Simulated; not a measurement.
**Bi2Se3 quintuple layer bilayer (AA) in a perpendicular field**

Aim: how the Bi2Se3 quintuple layer bilayer (AA) screens a field along its normal, and what the field does to its bands. A positive field points along +c.

Method: plane-wave DFT, PBE-D3(BJ), built-in PAW, in the first sound run; inputs show where later runs differ.

## 1. The starting structure

The cell holds 10 atoms: 6 Se and 4 Bi. Cell: a = 4.190 Å, b = 4.190 Å, c = 66.000 Å, α = 90.0°, β = 90.0°, γ = 120.0°. Regions: layer 1: Bi2Se3 quintuple layer, 5 atoms (3 Se and 2 Bi); layer 2: Bi2Se3 quintuple layer, 5 atoms (3 Se and 2 Bi). Vacuum lies along c.

## 2. Relaxing the slab

The starting cell is a guess, so the in-plane lattice and the atoms are relaxed first, with the slab cut off from its images along the normal.

The input, input.yaml:

```yaml
crystal:
  lattice:
    - [4.19, 0.0, 0.0]
    - [-2.095, 3.6286464419, 0.0]
    - [0.0, 0.0, 65.9999999972]
  atoms:
    - { symbol: Se, position: [0.3333333333, 0.6666666667, 0.3674242424] }
    - { symbol: Bi, position: [0.6666666667, 0.3333333333, 0.3924242424] }
    - { symbol: Se, position: [0.0, 0.0, 0.421969697] }
    - { symbol: Bi, position: [0.3333333333, 0.6666666667, 0.4515151515] }
    - { symbol: Se, position: [0.6666666667, 0.3333333333, 0.4765151515] }
    - { symbol: Se, position: [0.3333333333, 0.6666666667, 0.5234848485] }
    - { symbol: Bi, position: [0.6666666667, 0.3333333333, 0.5484848485] }
    - { symbol: Se, position: [0.0, 0.0, 0.578030303] }
    - { symbol: Bi, position: [0.3333333333, 0.6666666667, 0.6075757576] }
    - { symbol: Se, position: [0.6666666667, 0.3333333333, 0.6325757576] }
  periodic: [true, true, false]
kpoints:
  mp_grid: { grid: [12, 12, 1] }
hamiltonian:
  xc: pbe
  dispersion: d3bj
scf:
  occupations: { method: fermi_dirac, width: 0.05 }
  convergence: { dr2_threshold: 1.0e-09 }
relax:
  f_tol: 0.004
  max_steps: 90
  cell: {}
output:
  write_potential: true
  write_density: true
  volumetric_format: npy
```

The run is started by

```console
$ dft run input.yaml --threads 4 --pin off --max-ram 12288MiB --backend cpu --events-out ev --progress --plain --runs-dir out
```

Numbers of over 12 decimals in the logs are rounded to 6 here.

What it wrote:

```text
Warning: relax.cell: scf.convergence.dr2_threshold = 1e-9 eV is looser than the 1.32231404935e-10 eV advised for a relaxation that steers and ends on the stress (1e-10 eV for each atom of the cell: 10, times the square of relax.cell.stress_2d_tol = 0.05 N/m over 27.5 Å (the atoms' height at the walk's start and 5 Å past either face), 1.818e-2 GPa, over a crystal's default 0.05). What an SCF threshold leaves in a stress goes as its square root, and in the free energy as the threshold itself, and one threshold admits the most on a small cell: [figures from the program's tests cut] Set scf.convergence.dr2_threshold to 1.32231404935e-10 eV or tighter. [rest of the remark cut]
Engine: dft, aarch64-unknown-linux-gnu
Pseudopotentials: kind: paw
Pseudopotential: Se, paw, valence charge 16, recommended cutoff 420 eV (normal), Se.paw
Pseudopotential: Bi, paw, valence charge 15, recommended cutoff 420 eV (normal), Bi.paw
Functional definition: PBE
  parameter kappa = 0.804
  parameter beta = 0.066725
  exchange = pbe_x(kappa = kappa, mu = beta*pi^2/3)
  correlation = pbe_c(beta = beta)
Crystal: 10 atoms, lattice volume = 1003.466 Å³
Basis set: ecut = 420 eV, 19295 PW (Γ), exchange–correlation on 60×60×900 points (8 copies of the dense FFT grid, shifted against one another)
Bands: 94, of which v1, the nominal top of the filled ones, is band 78 counted from 1 (77 counted from 0)
Symmetry: 12 space group operations
Space group: P-3m1 (ITA 164), of the structure as read, at distance tolerance 1.0e-4 Å
k-points: 19 of 144
Non-local potential: Se, projectors of the file, l = 0: 2, l = 1: 2, l = 2: 3, l = 3: 1
Non-local potential: Bi, projectors of the file, l = 0: 2, l = 1: 2, l = 2: 2, l = 3: 2
PAW form: soft (Blöchl's): semilocal exchange-correlation on the pseudo side does not see the compensation charge
PAW one-centre angular grid: Se, 590 points (default); XC on 64 Gauss nodes
PAW one-centre angular grid: Bi, 590 points (default); XC on 64 Gauss nodes
Initial density: superposition of atomic densities (neutral atoms: chi_scale 0, normalization atom), corrected by the library's trained network
Initial wavefunctions: pseudopotential atomic-orbital guess
Functional: x = pbe(κ = 0.804, μ = 0.219515), c = pbe(β = 0.066725)
SCF iter   1: F=—  HF=-82407.795534 eV  |F-HF|=—  |Δ(HF+E_count)|=         —  Δρ=6.85e-4  dr2=9.39e-3  ethr=1.77e-3  ⟨swp⟩=14.2  Hψ=9930  notcnv=0  defer=42
preconditioner: auto → Resta (q_TF=auto, 2.001 Å⁻¹)  ε∞=1.9  [insulator: Δε(μ)=0.788 eV  Ē_g=9.005 eV  σ=0.050 eV  W_gap=1.00  n_scr=168 (ndim 8)  ℏωp=8.8 eV  f_vac=0.687  D(μ)=0.00/eV (n_scr^D=0)  ε∞_Penn≈1.9  vacuum switching on, ρ_ref=5.9e-3 e/Å³]
SCF iter   2: F=—  HF=-82407.795224 eV  |F-HF|=—  |Δ(HF+E_count)|=   3.10e-4  Δρ=3.77e-4  dr2=1.12e-2  ethr=6.02e-6  ⟨swp⟩=4.7  Hψ=5063  notcnv=0  defer=140
SCF iter   3: F=—  HF=-82407.796893 eV  |F-HF|=—  |Δ(HF+E_count)|=   1.67e-3  Δρ=4.36e-4  dr2=3.86e-2  ethr=6.02e-6  ⟨swp⟩=2.0  Hψ=2025  notcnv=0  defer=140  recentre
SCF iter   4: F=—  HF=-82407.794906 eV  |F-HF|=—  |Δ(HF+E_count)|=   1.99e-3  Δρ=2.17e-4  dr2=2.56e-3  ethr=6.02e-6  ⟨swp⟩=2.4  Hψ=1967  notcnv=0  defer=140
SCF iter   5: F=—  HF=-82407.795063 eV  |F-HF|=—  |Δ(HF+E_count)|=   1.57e-4  Δρ=1.06e-4  dr2=1.04e-4  ethr=1.64e-6  ⟨swp⟩=2.1  Hψ=1850  notcnv=0  defer=140
SCF iter   6: F=—  HF=-82407.795205 eV  |F-HF|=—  |Δ(HF+E_count)|=   1.42e-4  Δρ=3.84e-5  dr2=1.79e-5  ethr=6.67e-8  ⟨swp⟩=3.5  Hψ=3515  notcnv=0  defer=140
SCF iter   7: F=—  HF=-82407.795205 eV  |F-HF|=—  |Δ(HF+E_count)|=   5.06e-7  Δρ=1.12e-5  dr2=2.53e-6  ethr=1.15e-8  ⟨swp⟩=2.6  Hψ=2758  notcnv=0  defer=140
SCF iter   8: F=—  HF=-82407.794733 eV  |F-HF|=—  |Δ(HF+E_count)|=   4.72e-4  Δρ=4.71e-6  dr2=2.61e-7  ethr=1.62e-9  ⟨swp⟩=2.9  Hψ=2702  notcnv=0  defer=142
SCF iter   9: F=—  HF=-82407.794734 eV  |F-HF|=—  |Δ(HF+E_count)|=   7.26e-7  Δρ=1.22e-6  dr2=3.68e-8  ethr=1.68e-10  ⟨swp⟩=3.0  Hψ=2921  notcnv=0  defer=142
SCF iter  10: F=—  HF=-82407.794734 eV  |F-HF|=—  |Δ(HF+E_count)|=   3.14e-8  Δρ=5.31e-7  dr2=7.83e-9  ethr=2.36e-11  ⟨swp⟩=3.5  Hψ=3376  notcnv=0  defer=142
SCF iter  11: F=-82407.794734 eV  HF=-82407.794734 eV  |F-HF|=8.15e-9  |Δ(HF+E_count)|=   8.83e-9  Δρ=2.07e-7  dr2=6.99e-10  ethr=1.00e-12  ⟨swp⟩=9.9  Hψ=13346  notcnv=0
SCF 1 converged in 11 iterations: F = -82407.794734 eV  dr2 = 6.99e-10
  greatest PAW one-centre occupation: 1.000 electrons in one spin orbital (limit 2), on the Se atom at site 5 (counted from 0), in its partial waves of l = 2
relax step   1: F+E_penalty+E_count = -82407.79473380 eV  Δ(F+E_penalty+E_count) = +0.000e0 eV  max|allowed force component| = 6.572e-1 eV/Å  Δτ_max = 0.0000 Å  P = -6.059 N/m  Ω = 1003.466 Å³  fix = [c, alpha, beta]  reactions: c -0.000 N/m  (11 SCF iters, accepted)
Crystal: 10 atoms, lattice volume = 974.142 Å³
Basis set: ecut = 420 eV, 18761 PW (Γ), exchange–correlation on 60×60×900 points (8 copies of the dense FFT grid, shifted against one another)
Initial density: handed on by an earlier stage of this run
Initial wavefunctions: those handed on with the density
iter 1 solved again at ethr=1.13e-4 eV; its pass at ethr=3.10e-3 eV (dr2=1.76e-1 eV) is discarded
SCF iter   1: F=—  HF=-82407.925697 eV  |F-HF|=—  |Δ(HF+E_count)|=         —  Δρ=2.37e-3  dr2=1.77e-1  ethr=1.13e-4  ⟨swp⟩=5.2  Hψ=9085  notcnv=0  defer=5
preconditioner: auto → Resta (q_TF=auto, 2.011 Å⁻¹)  ε∞=1.9  [insulator: Δε(μ)=0.748 eV  Ē_g=9.372 eV  σ=0.050 eV  W_gap=1.00  n_scr=168 (ndim 8)  ℏωp=8.9 eV  f_vac=0.693  D(μ)=0.00/eV (n_scr^D=0)  ε∞_Penn≈1.9  vacuum switching on, ρ_ref=6.4e-3 e/Å³]
SCF iter   2: F=—  HF=-82407.928898 eV  |F-HF|=—  |Δ(HF+E_count)|=   3.20e-3  Δρ=2.08e-3  dr2=2.40e-1  ethr=1.13e-4  ⟨swp⟩=5.2  Hψ=3578  notcnv=0  defer=21
SCF iter   3: F=—  HF=-82407.902207 eV  |F-HF|=—  |Δ(HF+E_count)|=   2.67e-2  Δρ=9.95e-4  dr2=1.70e-2  ethr=1.13e-4  ⟨swp⟩=3.6  Hψ=2618  notcnv=0  defer=48
SCF iter   4: F=—  HF=-82407.903048 eV  |F-HF|=—  |Δ(HF+E_count)|=   8.41e-4  Δρ=5.01e-4  dr2=5.38e-2  ethr=1.09e-5  ⟨swp⟩=3.2  Hψ=3088  notcnv=0  defer=73
SCF iter   5: F=—  HF=-82407.900081 eV  |F-HF|=—  |Δ(HF+E_count)|=   2.97e-3  Δρ=1.82e-4  dr2=8.34e-4  ethr=1.09e-5  ⟨swp⟩=1.9  Hψ=1989  notcnv=0  defer=77
SCF iter   6: F=—  HF=-82407.900196 eV  |F-HF|=—  |Δ(HF+E_count)|=   1.14e-4  Δρ=8.50e-5  dr2=9.63e-5  ethr=5.35e-7  ⟨swp⟩=2.8  Hψ=3057  notcnv=0  defer=77
SCF iter   7: F=—  HF=-82407.900199 eV  |F-HF|=—  |Δ(HF+E_count)|=   3.35e-6  Δρ=2.42e-5  dr2=1.02e-5  ethr=6.18e-8  ⟨swp⟩=3.4  Hψ=2985  notcnv=0  defer=77
[...]
SCF iter  12: F=-82408.005981 eV  HF=-82408.005981 eV  |F-HF|=3.20e-10  |Δ(HF+E_count)|=   1.30e-9  Δρ=1.52e-7  dr2=9.55e-10  ethr=1.00e-12  ⟨swp⟩=9.6  Hψ=13837  notcnv=0
SCF 3 converged in 12 iterations: F = -82408.005981 eV  dr2 = 9.55e-10
relax step   3: F+E_penalty+E_count = -82408.00598140 eV  Δ(F+E_penalty+E_count) = -1.063e-1 eV  max|allowed force component| = 2.800e-2 eV/Å  Δτ_max = 0.1900 Å  P = -0.354 N/m  Ω = 971.361 Å³  energy of the carried Pulay correction = +1.246e-3 eV  fix = [c, alpha, beta]  reactions: c -0.000 N/m  (12 SCF iters, accepted)
[...]
relax step   4: F+E_penalty+E_count = -82408.01022042 eV  Δ(F+E_penalty+E_count) = -4.239e-3 eV  max|allowed force component| = 4.541e-2 eV/Å  Δτ_max = 0.1100 Å  P = +0.157 N/m  Ω = 970.121 Å³  energy of the carried Pulay correction = +1.295e-3 eV  fix = [c, alpha, beta]  reactions: c +0.000 N/m  (13 SCF iters, accepted)
[...]
relax step   5: F+E_penalty+E_count = -82408.01180376 eV  Δ(F+E_penalty+E_count) = -1.583e-3 eV  max|allowed force component| = 9.979e-3 eV/Å  Δτ_max = 0.0385 Å  P = +0.050 N/m  Ω = 973.165 Å³  energy of the carried Pulay correction = +1.175e-3 eV  fix = [c, alpha, beta]  reactions: c +0.000 N/m  (10 SCF iters, accepted)
[...]
relax step   6: F+E_penalty+E_count = -82408.01192516 eV  Δ(F+E_penalty+E_count) = -1.214e-4 eV  max|allowed force component| = 1.019e-3 eV/Å  Δτ_max = 0.0067 Å  P = +0.018 N/m  Ω = 973.014 Å³  energy of the carried Pulay correction = +1.181e-3 eV  fix = [c, alpha, beta]  reactions: c +0.000 N/m  (9 SCF iters, accepted)
Initial wavefunctions: pseudopotential atomic-orbital guess (no wavefunctions were taken with the density)
iter 1 solved again at ethr=2.74e-7 eV; its pass at ethr=3.10e-3 eV (dr2=4.28e-4 eV) is discarded
SCF iter   1: F=—  HF=-82408.010506 eV  |F-HF|=—  |Δ(HF+E_count)|=         —  Δρ=1.83e-5  dr2=6.06e-7  ethr=2.74e-7  ⟨swp⟩=6.8  Hψ=17572  notcnv=0
preconditioner: auto → Resta (q_TF=auto, 2.011 Å⁻¹)  ε∞=1.9  [insulator: Δε(μ)=0.647 eV  Ē_g=9.280 eV  σ=0.050 eV  W_gap=1.00  n_scr=168 (ndim 8)  ℏωp=8.9 eV  f_vac=0.695  D(μ)=0.00/eV (n_scr^D=0)  ε∞_Penn≈1.9  vacuum switching on, ρ_ref=6.2e-3 e/Å³]
SCF iter   2: F=—  HF=-82408.010661 eV  |F-HF|=—  |Δ(HF+E_count)|=   1.55e-4  Δρ=8.99e-6  dr2=1.47e-7  ethr=3.89e-10  ⟨swp⟩=4.6  Hψ=5198  notcnv=0
SCF iter   3: F=—  HF=-82408.010661 eV  |F-HF|=—  |Δ(HF+E_count)|=   1.90e-7  Δρ=2.44e-6  dr2=2.72e-7  ethr=9.40e-11  ⟨swp⟩=2.9  Hψ=2947  notcnv=0
SCF iter   4: F=—  HF=-82408.010661 eV  |F-HF|=—  |Δ(HF+E_count)|=  4.22e-10  Δρ=1.91e-6  dr2=3.14e-7  ethr=9.40e-11  ⟨swp⟩=2.5  Hψ=2253  notcnv=0
SCF iter   5: F=—  HF=-82408.010661 eV  |F-HF|=—  |Δ(HF+E_count)|=   7.55e-9  Δρ=1.09e-6  dr2=3.56e-8  ethr=9.40e-11  ⟨swp⟩=2.0  Hψ=2199  notcnv=0
SCF iter   6: F=—  HF=-82408.010661 eV  |F-HF|=—  |Δ(HF+E_count)|=   1.92e-9  Δρ=4.45e-7  dr2=2.61e-9  ethr=2.28e-11  ⟨swp⟩=2.1  Hψ=2315  notcnv=0
SCF iter   7: F=-82408.010661 eV  HF=-82408.010661 eV  |F-HF|=2.04e-10  |Δ(HF+E_count)|=  2.62e-10  Δρ=1.12e-7  dr2=9.96e-11  ethr=1.00e-12  ⟨swp⟩=16.9  Hψ=13909  notcnv=0
SCF 7 converged in 7 iterations: F = -82408.010661 eV  dr2 = 9.96e-11
relax step   7: F+E_penalty+E_count = -82408.01066070 eV  Δ(F+E_penalty+E_count) = +1.264e-3 eV  max|allowed force component| = 1.009e-3 eV/Å  Δτ_max = 0.0000 Å  P = +0.021 N/m  Ω = 973.014 Å³  fix = [c, alpha, beta]  reactions: c +0.000 N/m  stress off target by 2.10e-2 N/m on what of the cell is left free  SCF on the basis re-selected at this cell (its energy is not comparable with the rows above)  (7 SCF iters)
basis re-selected at this cell: Δ(F+E_penalty+E_count) = +1.264e-3 eV, ΔP = +0.003 N/m vs the last step (what re-selecting the basis moved, of the pressure what is left beyond the Pulay correction that the steps carried, after the strain that the cell walked since its last selection, with what the two solves' SCF thresholds leave and, on support functions, any second-order correction that the steps lacked; it is no m [...]
WARN: The input density's exchange-correlation potential varies sharply where the density is thin. Do not read a vacuum level from v_tot or v_xc, or from such a field of the output density. On a cell that repeats whose density bears no net charge and no dipole along the vacuum's axis use v_es (v_loc + v_h of the components); under efield.dipole_correction with no amplitude use v_es + v_field, which holds any external [...]
SCF converged after 7 iterations
Free energy (F): -82408.010661 eV
Harris-Foulkes:  -82408.010661 eV  (|F-HF|=2.04e-10)
Internal energy: -82408.010622 eV  (E = F + TS)
E sigma→0 (E₀):  -82408.010641 eV
Entropy (-TS):   -0.000039 eV (-0.004 meV/atom)
Fermi energy:    -5.305016 eV
--- Per-component energies (eV) ---
  E_band       = -4926.423059
  E_kinetic    = 1914.653873
  E_local      = -1526495.495307  (includes V_loc(G=0)·N_el)
  E_nonlocal   = -1326.681793
  E_hartree    = 760989.488796
  E_xc         = -1233.333230
  E_vxc        = -1168.751272  (∫ρ·V_xc dr)
  E_paw        = -54118.135088  (= ΣΔE_a)
  E_vpaw       = 170.878547  (= ΣTr[D̂ρ^β])
  E_aug_tail   = -0.005282  (compensation charges beyond the density's cutoff)
  E_ewald      = 737865.037130
  E_disp       = -3.539721  (pairwise vdW)
  E_smearing   = -0.000039  (= −TS)
  E_closure    = 0.000000  (closes the sum)
  Σ components = -82408.010661   (vs F -82408.010661, Δ=0.00e0)
--- Forces (eV/Å), atoms counted from 1 ---
  atom   1  Se    -0.00000000     0.00000000    -0.00006681
  atom   2  Bi     0.00000000    -0.00000000    -0.00091653
  atom   3  Se     0.00000000    -0.00000000     0.00100925
  atom   4  Bi    -0.00000000     0.00000000     0.00039069
  atom   5  Se     0.00000000    -0.00000000     0.00080326
  atom   6  Se    -0.00000000     0.00000000    -0.00080326
  atom   7  Bi     0.00000000    -0.00000000    -0.00039069
  atom   8  Se    -0.00000000     0.00000000    -0.00100925
  atom   9  Bi    -0.00000000     0.00000000     0.00091653
  atom  10  Se     0.00000000    -0.00000000     0.00006681
  max |Σ_I F_I| component: 6.94e-18 eV/Å
--- 2D stress c σ (N/m, compression-positive) ---
        0.021040       0.000000      -0.000000
        0.000000       0.021040      -0.000000
       -0.000000      -0.000000       0.000000
  P = ½ c Tr σ = 0.0210 N/m
--- Band table (eV; the first three rows and the last of 19) ---
  k-point 0: bands = [... 74 lower, -6.5606, -6.5298, -6.4286, -5.6683, -5.0213, -4.8220, -3.7691, -3.7691, ... 12 higher]
  k-point 1: bands = [... 74 lower, -6.5088, -6.1573, -6.0288, -5.6982, -4.5936, -4.5038, -4.0393, -3.8871, ... 12 higher]
  k-point 2: bands = [... 74 lower, -6.3702, -6.2189, -6.0754, -5.8418, -4.3478, -4.1709, -3.5461, -3.4378, ... 12 higher]
  k-point 18: bands = [... 74 lower, -6.5538, -6.5538, -6.1226, -6.1226, -3.8674, -3.4370, -2.9811, -2.9811, ... 12 higher]
  the weakly bound empty levels are not read free of the cell's end (no_gap_told)
--- Relaxed structure (6 steps of the walk, 6 accepted, 1 SCFs on fresh bases) ---
  F+E_penalty+E_count = -82408.01066070 eV   max|allowed force component| = 1.009e-3 eV/Å   (the final SCF, on the basis selected at the relaxed cell)
  cell:  # Å, volume = 973.0141 Å³
    - [4.125934, 0, 0]
    - [-2.062967, 3.573164, 0]
    - [0, 0, 65.9999999972]
  atoms:
    - { symbol: Se, position: [0.333333, 0.666667, 0.372140] }
    - { symbol: Bi, position: [0.666667, 0.333333, 0.396059] }
    - { symbol: Se, position: [-3.99118836372297e-18, 0, 0.425393] }
    - { symbol: Bi, position: [0.333333, 0.666667, 0.454641] }
    - { symbol: Se, position: [0.666667, 0.333333, 0.478561] }
    - { symbol: Se, position: [0.333333, 0.666667, 0.521439] }
    - { symbol: Bi, position: [0.666667, 0.333333, 0.545359] }
    - { symbol: Se, position: [3.991188363722969e-18, 0, 0.574607] }
    - { symbol: Bi, position: [0.333333, 0.666667, 0.603941] }
    - { symbol: Se, position: [0.666667, 0.333333, 0.627860] }
```

The job ended after 4.8 min (4 threads of Arm Neoverse V1, shared host; peak memory 3 GiB; 19 min of CPU time).

The steps of the relaxation:

```
step  energy less that of the first step (eV)  largest force component (eV/Å)  volume (Å³)
   1                                   0.0000                          0.6572      1003.47
   2                                  -0.1050                          0.5545       974.14
   3                                  -0.2112                          0.0280       971.36
   4                                  -0.2155                          0.0454       970.12
   5                                  -0.2171                          0.0100       973.16
   6                                  -0.2172                          0.0010       973.01
  7*                                  -0.2159                          0.0010       973.01
```

Relaxation steps marked * repeat the geometry before them on a plane-wave basis chosen anew for their cell, so energy and pressure can jump there.

Forces are held to the 12 operations that the run works with; a distortion that breaks them can't arise in this run.

```
cell as run  before  after  change
      a (Å)   4.190  4.126  -1.5 %
      b (Å)   4.190  4.126  -1.5 %
```

The atoms that moved most (Å, along periodic axes as changes of fractional coordinates times the final cell, across vacuum about the mean position):

```
atom     dx     dy      dz  length
Se10  0.000  0.000  -0.311   0.311
 Se1  0.000  0.000   0.311   0.311
 Bi9  0.000  0.000  -0.240   0.240
 Bi2  0.000  0.000   0.240   0.240
 Se3  0.000  0.000   0.226   0.226
 Se8  0.000  0.000  -0.226   0.226
 Bi7  0.000  0.000  -0.206   0.206
 Bi4  0.000  0.000   0.206   0.206
```

The lattice constant a goes from 4.190 to 4.126 Å.

[end of part 1 of 4]

[Logs are printed without paths, hosts, clocks, repeated set-up lines and the standing remarks that a program may print on its own settings, such as how far it seeks lower states.]

[Hosts, paths, dates, database ids (printed as entryN), source tags and the programs' standing remarks are cut or masked in the printed files.]

[Maps of the electrostatic potential energy from the program leave out the sawtooth potential of an applied field or a dipole correction, so their vacuum need not be flat; planar profiles and work functions include it.]
